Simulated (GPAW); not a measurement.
**Core-hole calculation of the Be K edge in BeNi (Pm-3m)**

What does one-electron theory with a core hole give for the Be K edge of BeNi (Pm-3m)?

Method: X-ray absorption from dipole matrix elements to empty bands, plane-wave PAW LDA, in GPAW 26.7.0.

### 1. Set-up

The structure is cubic, space group Pm-3m (No. 221). Conventional cell: a = 2.587 Å, b = 2.587 Å, c = 2.587 Å, α = 90.00°, β = 90.00°, γ = 90.00°. Nearest to Ni lie 8 Be at 2.24 Å. Nearest to Be lie 8 Ni at 2.24 Å. Farther neighbours are not listed.

Structure file:

```cif
data_structure
_symmetry_space_group_name_H-M 'Pm-3m'
_symmetry_Int_Tables_number 221
_cell_length_a 2.5870
_cell_length_b 2.5870
_cell_length_c 2.5870
_cell_angle_alpha 90.000
_cell_angle_beta 90.000
_cell_angle_gamma 90.000
_cell_volume 17.31
loop_
_atom_site_label
_atom_site_type_symbol
_atom_site_symmetry_multiplicity
_atom_site_Wyckoff_symbol
_atom_site_fract_x
_atom_site_fract_y
_atom_site_fract_z
_atom_site_occupancy
Ni1 Ni 1 b 0.50000 0.50000 0.50000 1
Be1 Be 1 a 0.00000 0.00000 0.00000 1
```

### 2. The field without a hole

The ground state comes first: it tells whether the system has a gap, which decides how the excited electron is treated.

File scf.py:

```python
import numpy as np
from ase import Atoms
from ase.parallel import parprint, paropen
from gpaw import GPAW, PW, FermiDirac, Mixer, MixerDif, setup_paths
from gpaw.test import gen
setup_paths.insert(0, '.')
gen('Be', name='nch1s', xcname='LDA', corehole=(1, 0, 0), write_xml=True)
from gpaw.mpi import world
world.barrier()

atoms = Atoms('NiBe',
    cell=[[2.58699959, 0, 0],
     [0, 2.58699959, 0],
     [0, 0, 2.58699959]],
    scaled_positions=[[0.5, 0.5, 0.5],
     [0, 0, 0]],
    magmoms=[2.0, 0.0],
    pbc=True)
atoms.calc = calc = GPAW(legacy_gpaw=True, mode=PW(430, force_complex_dtype=True), xc='LDA', setups={1: 'nch1s'},
    kpts={'size': (9, 9, 9), 'gamma': True}, occupations=FermiDirac(0.05),
    charge=0, mixer=MixerDif(0.05, 8, 50), maxiter=150,
    convergence={'density': 0.0001, 'eigenstates': 1e-6}, txt='scf.txt')
energy = atoms.get_potential_energy() + calc.get_reference_energy()
ef = calc.get_fermi_level()
out = dict(energy=energy, fermi=ef, forces=atoms.get_forces().tolist(), magmoms=atoms.get_magnetic_moments().tolist())
parprint(f'all-electron energy {energy:.4f} eV, Fermi level {ef:.4f} eV')
ev = np.array([[calc.get_eigenvalues(k, s) for k in range(len(calc.get_ibz_k_points()))] for s in range(calc.get_number_of_spins())])
out['homo'], out['lumo'], out['counts'] = ev[ev < ef].max(), ev[ev > ef].min(), sorted(set((ev < ef).sum((0, 2)).tolist()))
out['filled'] = (ev[:, 0] < ef).sum(1).tolist()
import json
with paropen('out.json', 'w') as f:
    json.dump(out, f)
```

Started as:

```sh
$ OMP_NUM_THREADS=1 mpirun -n 4 gpaw python scf.py
```

Numbers of over 12 decimals in the logs are rounded to 6 here.

Output:

```text
Input parameters:
  convergence: {density: 0.0001,
                eigenstates: 1e-06}
  kpts: {gamma: True,
         size: (9, 9, 9)}
  maxiter: 150
  mixer: {backend: pulay,
          beta: 0.05,
          method: difference,
          nmaxold: 8,
          weight: 50}
  mode: {ecut: 430.0,
         force_complex_dtype: True,
         name: pw}
  occupations: {fixmagmom: False,
                name: fermi-dirac,
                width: 0.05}
  setups: {1: nch1s}

Initialize ...

[... PAW data sets ...]

Reference energy: -41693.784318  # eV

Spin-polarized calculation.
Initial magnetic moment: 2.000000

[... convergence settings ...]
Symmetries present (total): 48
  [... symmetry matrices ...]

729 k-points: 9 x 9 x 9 Monkhorst-Pack grid
35 k-points in the irreducible part of the Brillouin zone
       k-points in crystal coordinates                weights
   0:     0.00000000    0.00000000    0.00000000          1/729
   1:     0.11111111    0.00000000    0.00000000          6/729
   2:     0.11111111    0.11111111    0.00000000         12/729
   3:     0.11111111    0.11111111    0.11111111          8/729
   4:     0.22222222    0.00000000    0.00000000          6/729
   5:     0.22222222    0.11111111    0.00000000         24/729
   6:     0.22222222    0.11111111    0.11111111         24/729
   7:     0.22222222    0.22222222    0.00000000         12/729
   8:     0.22222222    0.22222222    0.11111111         24/729
   9:     0.22222222    0.22222222    0.22222222          8/729
          ...
  34:     0.44444444    0.44444444    0.44444444          8/729

Wave functions: Plane wave expansion
  Cutoff energy: 430.000 eV
  Number of coefficients (min, max): 337, 365
  Pulay-stress correction: 0.000000 eV/Ang^3 (de/decut=0.000000)
  Using FFTW library
  Wavefunction extrapolation:
    Improved wavefunction reuse through dual PAW basis

Occupation numbers: Fermi-Dirac:
  width: 0.0500  # eV

Eigensolver
   Davidson(niter=2)

Densities:
  Coarse grid: 14*14*14 grid
  Fine grid: 28*28*28 grid
  Total Charge: 0.000000

Density mixing:
  Method: difference
  Backend: pulay
  Linear mixing parameter: 0.05
  old densities: 8
  Width of damping distribution: 1.1
  Damping of long wavelength oscillations: 50

[... Hamiltonian set-up ...]
Number of atoms: 2
Number of atomic orbitals: 16
Number of bands in calculation: 16
Number of valence electrons: 18
Bands to converge: occupied

... initialized

Initializing position-dependent things.

Density initialized from atomic densities
Creating initial wave functions:
  16 bands from LCAO basis set

Positions:
   0 Ni     1.293500    1.293500    1.293500    ( 0.0000,  0.0000,  2.0000)
   1 Be     0.000000    0.000000    0.000000    ( 0.0000,  0.0000,  0.0000)

Unit cell:
           periodic     x           y           z      points  spacing
  1. axis:    yes    2.587000    0.000000    0.000000    14     0.1848
  2. axis:    yes    0.000000    2.587000    0.000000    14     0.1848
  3. axis:    yes    0.000000    0.000000    2.587000    14     0.1848

  Lengths:   2.587000   2.587000   2.587000
  Angles:   90.000000  90.000000  90.000000

Effective grid spacing dv^(1/3) = 0.1848

iter:   1   -12.950653                   +2.0030
iter:   2   -13.391092   -0.85  -1.87    +0.9762
iter:   3   -13.513951   -1.80  -1.89    +0.2253
iter:   4   -13.657026   -2.38  -1.83    +0.2241
iter:   5   -13.656748   -3.39  -2.21    +0.1412
iter:   6   -13.659098c  -4.16  -2.78    +0.0786
iter:   7   -13.659285c  -4.54  -3.09    +0.0362
iter:   8   -13.659105c  -5.34  -3.09    +0.0209
iter:   9   -13.659162c  -5.84  -3.89    -0.0017
iter:  10   -13.659150c  -6.76c -3.74    -0.0022
iter:  11   -13.659149c  -8.11c -4.90c   -0.0017

Converged after 11 iterations.

Dipole moment: (-0.000000, 0.000000, 0.000000) |e|*Ang

Total magnetic moment: (0.000000, 0.000000, -0.001685)
Local magnetic moments:
   0 Ni ( 0.000000,  0.000000, -0.001813)
   1 Be ( 0.000000,  0.000000,  0.000004)

Energy contributions relative to reference atoms: (reference = -41693.784318)

Kinetic:         +8.254530
Potential:       -4.654665
External:        +0.000000
XC:             -17.334426
Entropy (-ST):   -0.009396
Local:           +0.080111
SIC:             +0.000000
--------------------------
Free energy:    -13.663847
Extrapolated:   -13.659149

Spin contamination: 0.000135 electrons
Showing only first 2 kpts
                      Up                     Down
 Kpt  Band  Eigenvalues  Occupancy  Eigenvalues  Occupancy
  0     7      7.28774    1.00000      7.28626    1.00000
  0     8      7.28774    1.00000      7.28626    1.00000
  0     9     15.45878    0.00000     15.45879    0.00000
  0    10     15.45878    0.00000     15.45879    0.00000

  1     7      7.13675    1.00000      7.13531    1.00000
  1     8      7.29894    1.00000      7.29745    1.00000
  1     9     14.13866    0.00000     14.13844    0.00000
  1    10     15.86127    0.00000     15.86124    0.00000

Fermi level: 8.69811

No gap
No difference between direct/indirect transitions

Forces in eV/Ang:
  0 Ni    0.00000    0.00000    0.00000
  1 Be    0.00000    0.00000    0.00000
Scalar-relativistic atomic LDA calculation for Be (Beryllium, Z=4)
Core hole in 1s state (1s occupation: 2.0)
300 radial gridpoints.
|------------------------------------------------|
|------------------------------------------------|
[... the atom generator's iteration count ...]

Energy contributions:
-------------------------
Kinetic:      +14.316614
XC:            -2.514724
Potential:    -26.251299
-------------------------
Total:        -14.449409

state      eigenvalue         ekin         rmax
-----------------------------------------------
1s^2.0 :    -3.856640     6.590816        0.269
2s^2.0 :    -0.205785     0.567491        2.042
2p^0.0 :    -0.077135     0.368156        2.282
-----------------------------------------------
(units: Bohr and Hartree)

Generating PAW setup
Kinetic energy of the core from tauc = 13.184401
Cutoffs:
rc(s)=1.500
rc(p)=1.500
rc(d)=1.500
rc(vbar)=1.350
rc(comp)=1.500
rc(nct)=1.500

Kinetic energy of the core states: 13.181632
Charge: 0.0
Core electrons: 2.0
Valence electrons: 2.0
Pseudo-core charge: 0.147398
Shape function alpha=4.444
Pseudo-electron charge 2.143853
state    eigenvalue         norm
--------------------------------
2s(2) :    -0.205785     0.998227
*s    :     0.794215
2p(0) :    -0.077135     0.989984
*p    :     0.922865
*d    :     0.000000
--------------------------------

Diagonalizing with gridspacing h=0.050

state   all-electron     PAW
-------------------------------
2s:      -0.205785    -0.205855
2p:      -0.077135    -0.077225
*d:                    0.040062
*f:                    0.071942
-------------------------------
all-electron energy -41707.4435 eV, Fermi level 8.6981 eV
```

Run time: 6.8 s. Hardware: 4 MPI ranks of Intel Xeon Platinum 8488C (Sapphire Rapids), shared host; peak memory 0.18 GiB.

The mesh shows no gap, so the system is treated as a metal and the core electron is put at the Fermi level (neutral cell).

### 3. Spectrum without a core hole, Be atom 2

This cheap baseline ignores the attraction of the hole: it shows the absorber's empty states as they are in the ground state. The data set with a hole of occupation 0 only carries the core orbital.

The absorber has 8 Ni at 2.24 Å and 6 Be at 2.59 Å (cube and octahedron, as in bcc, site symmetry m-3m).

File xas.py:

```python
import numpy as np
from ase import Atoms
from ase.parallel import parprint, paropen
from gpaw import GPAW, PW, FermiDirac, Mixer, MixerDif, setup_paths
from gpaw.test import gen
setup_paths.insert(0, '.')
gen('Be', name='nch1s', xcname='LDA', corehole=(1, 0, 0), write_xml=True)
from gpaw.mpi import world
world.barrier()

atoms = Atoms('NiBe',
    cell=[[2.58699959, 0, 0],
     [0, 2.58699959, 0],
     [0, 0, 2.58699959]],
    scaled_positions=[[0.5, 0.5, 0.5],
     [0, 0, 0]],
    magmoms=[2.0, 0.0],
    pbc=True)
atoms.calc = calc = GPAW(legacy_gpaw=True, mode=PW(430, force_complex_dtype=True), xc='LDA', setups={1: 'nch1s'},
    kpts={'size': (13, 13, 13), 'gamma': True}, occupations=FermiDirac(0.1),
    charge=0, mixer=MixerDif(0.05, 8, 50), maxiter=150,
    convergence={'density': 0.0001, 'eigenstates': 1e-6}, txt='scf.txt')
energy = atoms.get_potential_energy() + calc.get_reference_energy()
ef = calc.get_fermi_level()
out = dict(energy=energy, fermi=ef, forces=atoms.get_forces().tolist(), magmoms=atoms.get_magnetic_moments().tolist())
parprint(f'all-electron energy {energy:.4f} eV, Fermi level {ef:.4f} eV')
ev = np.array([[calc.get_eigenvalues(k, s) for k in range(len(calc.get_ibz_k_points()))] for s in range(calc.get_number_of_spins())])
out['homo'], out['lumo'], out['counts'] = ev[ev < ef].max(), ev[ev > ef].min(), sorted(set((ev < ef).sum((0, 2)).tolist()))
out['filled'] = (ev[:, 0] < ef).sum(1).tolist()

from ase.units import Ha
from gpaw.xas import dipole_matrix_elements
nb = int(calc.get_number_of_electrons() / 2) + 19
top = nb
nscf = calc.fixed_density(kpts={'size': (8, 8, 8), 'gamma': True},
    convergence={'eigenstates': 1.0}, txt='nscf.txt')
nscf.diagonalize_full_hamiltonian(nbands=nb)
cell = atoms.cell.array
ops = [cell.T @ U.T @ np.linalg.inv(cell.T) for U in nscf.wfs.kd.symmetry.op_scc]
E = np.arange(-25, 34, 0.1)
fwhm = np.interp(E, [4, 25], [0.9, 3.5])
Y, X, zero, highest = 0, 0, 1e9, 1e9
for spin in range(nscf.get_number_of_spins()):
    wfs = nscf.wfs
    mine = wfs.bd.get_slice()  # this rank's bands
    A = dipole_matrix_elements(wfs.setups[1])
    eps = np.zeros((wfs.kd.nibzkpts, nb))
    d = np.zeros((3, A.shape[1], wfs.kd.nibzkpts, nb), complex)
    for kpt in wfs.kpt_u:
        if kpt.s == spin and 1 in kpt.P_ani:
            eps[kpt.k, mine] = kpt.eps_n * Ha
            d[:, :, kpt.k, mine] = (kpt.weight * wfs.nspins / 2) ** 0.5 * np.inner(A, kpt.P_ani[1])
    world.sum(eps)
    world.sum(d)
    T = np.einsum('amkn,bmkn->abkn', d, d.conj()).real
    T = sum(np.einsum('ai,ijkn,bj->abkn', R, T, R) for R in ops) / len(ops)
    empty = eps > ef
    zero, highest = min(zero, eps[empty].min()), min(highest, eps[:, top - 1].min())
    lines = [(eps, T, empty)] if spin == 0 else lines + [(eps, T, empty)]
for eps, T, empty in lines:
    f = np.einsum('aakn->akn', T).reshape(3, -1)
    x = eps.ravel() - zero
    w = np.interp(x, E, fwhm) / 2.35482
    g = np.exp(-0.5 * ((E[:, None] - x) / w) ** 2) / (w * (2 * np.pi) ** 0.5)
    Y = Y + (f * empty.ravel()) @ g.T
    X = X + (f * ~empty.ravel()) @ g.T
out.update(E=E.round(2).tolist(), xas=Y.tolist(), xes=X.tolist(), zero=zero, valid=highest - zero, nk=len(eps), nb=nb)
for i in range(0, len(E), 10):
    parprint(f'{E[i]:7.2f}', *(f'{v:10.3e}' for v in Y[:, i]))
import json
with paropen('out.json', 'w') as f:
    json.dump(out, f)
```

Started as:

```sh
$ OMP_NUM_THREADS=1 mpirun -n 4 gpaw python xas.py
```

Output:

```text
Input parameters:
  convergence: {density: 0.0001,
                eigenstates: 1e-06}
  kpts: {gamma: True,
         size: (13, 13, 13)}
  maxiter: 150
  mixer: {backend: pulay,
          beta: 0.05,
          method: difference,
          nmaxold: 8,
          weight: 50}
  mode: {ecut: 430.0,
         force_complex_dtype: True,
         name: pw}
  occupations: {fixmagmom: False,
                name: fermi-dirac,
[...]
2s:      -0.205785    -0.205855
2p:      -0.077135    -0.077225
*d:                    0.040062
*f:                    0.071942
-------------------------------
all-electron energy -41707.4493 eV, Fermi level 8.6023 eV
 -25.00 2.139e-250 2.139e-250 2.139e-250
 -24.00 1.193e-240 1.193e-240 1.193e-240
 -23.00 4.232e-231 4.232e-231 4.232e-231
 -22.00 9.562e-222 9.562e-222 9.562e-222
[...]
32.00  2.045e-03  2.045e-03  2.045e-03
  33.00  2.094e-03  2.094e-03  2.094e-03
[key lines of the parts left out:]
Converged after 9 iterations.
Dipole moment: (0.000000, 0.000000, 0.000000) |e|*Ang
Free energy:    -13.679591
Fermi level: 8.60231
```

The job ended after 10 s (4 MPI ranks; peak memory 0.22 GiB; 39 s of CPU time).

The Be K spectrum, Be atom 2, no core hole (energy from the lowest empty level; intensity scaled to a mean of 1 over the first 20 eV):

```tsv
E (eV)	intensity
-2.0	0.00
-1.4	0.00
-0.8	0.01
-0.2	0.12
0.4	0.47
1.0	0.71
1.6	0.33
2.2	0.50
2.8	0.67
3.4	0.33
4.0	0.20
4.6	0.27
5.2	0.55
5.8	0.92
6.4	1.27
7.0	1.30
7.6	1.18
8.2	1.41
8.8	1.72
9.4	1.88
10.0	2.07
10.6	2.31
11.2	2.27
11.8	1.77
12.4	1.11
13.0	0.69
13.6	0.56
14.2	0.59
14.8	0.66
15.4	0.72
16.0	0.78
16.6	0.83
17.2	0.90
17.8	0.97
18.4	1.02
19.0	1.06
19.6	1.06
20.2	1.03
20.8	0.99
21.4	0.94
22.0	0.90
22.6	0.87
23.2	0.85
23.8	0.83
24.4	0.79
25.0	0.75
25.6	0.69
26.2	0.65
26.8	0.62
27.4	0.61
28.0	0.61
28.6	0.62
29.2	0.64
29.8	0.68
30.4	0.74
31.0	0.80
31.6	0.85
```

Main maxima below 24 eV (height): 0.9 eV (0.73), 2.7 eV (0.67), 6.7 eV (1.35), 10.9 eV (2.35) and 19.3 eV (1.06). A K edge sees empty p states on the absorber.

The same matrix elements for filled bands give the Be K emission of Be atom 2 (ground-state approximation; energy from the lowest empty level, largest value 1):

```tsv
E (eV)	emission
-24.00	0.00
-23.25	0.00
-22.50	0.00
-21.75	0.00
-21.00	0.00
-20.25	0.00
-19.50	0.00
-18.75	0.00
-18.00	0.00
-17.25	0.00
-16.50	0.00
-15.75	0.00
-15.00	0.00
-14.25	0.00
-13.50	0.00
-12.75	0.00
-12.00	0.00
-11.25	0.00
-10.50	0.00
-9.75	0.01
-9.00	0.05
-8.25	0.08
-7.50	0.16
-6.75	0.25
-6.00	0.25
-5.25	0.40
-4.50	0.71
-3.75	0.94
-3.00	0.66
-2.25	0.62
-1.50	0.31
-0.75	0.22
0.00	0.12
0.75	0.01
1.50	0.00
2.25	0.00
3.00	0.00
```

Emission maxima: -4.0 eV (1.00).

### 4. Supercell without a hole, the energy reference

The photon energy needs a difference of total energies, so the cell and mesh of the coming hole run are first run without a hole.

scf.py, as its differences from that of step 2:

```diff
@@ -10,12 +10,42 @@
 
-atoms = Atoms('NiBe',
-    cell=[[2.58699959, 0, 0],
-     [0, 2.58699959, 0],
-     [0, 0, 2.58699959]],
-    scaled_positions=[[0.5, 0.5, 0.5],
-     [0, 0, 0]],
-    magmoms=[2.0, 0.0],
+atoms = Atoms('Ni16Be16',
+    cell=[[5.17399918, 0, 5.17399918],
+     [0, 5.17399918, 5.17399918],
+     [-5.17399918, 0, 5.17399918]],
+    scaled_positions=[[0.125, 0.25, 0.875],
+     [0.375, 0.25, 0.125],
+     [0.125, 0.25, 0.375],
+     [0.625, 0.25, 0.375],
+     [0.125, 0.75, 0.875],
+     [0.625, 0.25, 0.875],
+     [0.375, 0.25, 0.625],
+     [0.875, 0.25, 0.625],
+     [0.375, 0.75, 0.125],
+     [0.875, 0.25, 0.125],
+     [0.125, 0.75, 0.375],
+     [0.625, 0.75, 0.375],
+     [0.625, 0.75, 0.875],
+     [0.375, 0.75, 0.625],
+     [0.875, 0.75, 0.625],
+     [0.875, 0.75, 0.125],
+     [0, 0, 0],
+     [0.25, 0, 0.25],
+     [0, 0, 0.5],
+     [0.5, 0, 0.5],
+     [0, 0.5, 0],
+     [0.5, 0, 0],
+     [0.25, 0, 0.75],
+     [0.75, 0, 0.75],
+     [0.25, 0.5, 0.25],
+     [0.75, 0, 0.25],
+     [0, 0.5, 0.5],
+     [0.5, 0.5, 0.5],
+     [0.5, 0.5, 0],
+     [0.25, 0.5, 0.75],
+     [0.75, 0.5, 0.75],
+     [0.75, 0.5, 0.25]],
+    magmoms=[2.0, 2.0, 2.0, 2.0, 2.0, 2.0, 2.0, 2.0, 2.0, 2.0, 2.0, 2.0, 2.0, 2.0, 2.0, 2.0, 0.0, 0.0, 0.0, 0.0, 0.0, 0.0, 0.0, 0.0, 0.0, 0.0, 0.0, 0.0, 0.0, 0.0, 0.0, 0.0],
     pbc=True)
-atoms.calc = calc = GPAW(legacy_gpaw=True, mode=PW(430, force_complex_dtype=True), xc='LDA', setups={1: 'nch1s'},
-    kpts={'size': (9, 9, 9), 'gamma': True}, occupations=FermiDirac(0.05),
+atoms.calc = calc = GPAW(legacy_gpaw=True, mode=PW(430, force_complex_dtype=True), xc='LDA', setups={16: 'nch1s'},
+    kpts={'size': (3, 3, 3), 'gamma': True}, occupations=FermiDirac(0.1),
     charge=0, mixer=MixerDif(0.05, 8, 50), maxiter=150,
```

Started as:

```sh
$ OMP_NUM_THREADS=1 mpirun -n 4 gpaw python scf.py
```

Output:

```text
Input parameters:
  convergence: {density: 0.0001,
                eigenstates: 1e-06}
  kpts: {gamma: True,
         size: (3, 3, 3)}
  maxiter: 150
  mixer: {backend: pulay,
          beta: 0.05,
          method: difference,
          nmaxold: 8,
          weight: 50}
  mode: {ecut: 430.0,
         force_complex_dtype: True,
         name: pw}
  occupations: {fixmagmom: False,
                name: fermi-dirac,
[...]
2s(2) :    -0.205785     0.998227
*s    :     0.794215
2p(0) :    -0.077135     0.989984
*p    :     0.922865
*d    :     0.000000
--------------------------------

Diagonalizing with gridspacing h=0.050

state   all-electron     PAW
-------------------------------
2s:      -0.205785    -0.205855
2p:      -0.077135    -0.077225
*d:                    0.040062
*f:                    0.071942
-------------------------------
all-electron energy -667318.2164 eV, Fermi level 8.5768 eV
[key lines of the parts left out:]
Converged after 12 iterations.
Dipole moment: (0.000000, 0.000000, 0.000000) |e|*Ang
Free energy:   -217.961577
Fermi level: 8.57683
```

The job ended after 89 s (4 MPI ranks; peak memory 0.74 GiB).

Reference energy: -667318.216 eV with the cores included.

(Continued in part 2 of 3.)

[Banner, clock and machine lines of the logs are left out without a mark of their own.]

[Logs are printed without paths, hosts, clocks, repeated set-up lines and the standing remarks that a program may print on its own settings, such as how far it seeks lower states.]

[Hosts, paths, dates, database ids (printed as entryN), source tags and the programs' standing remarks are cut or masked in the printed files.]

[Lists of maxima count a maximum above −3 eV only where it reaches 4 % of the highest in the window and stands out from its surroundings by 2 % of it (1.5 % where it reaches 55 %); shoulders and weaker maxima are passed over, and of the rest the first, up to two pre-edge ones and the few strongest are named.]
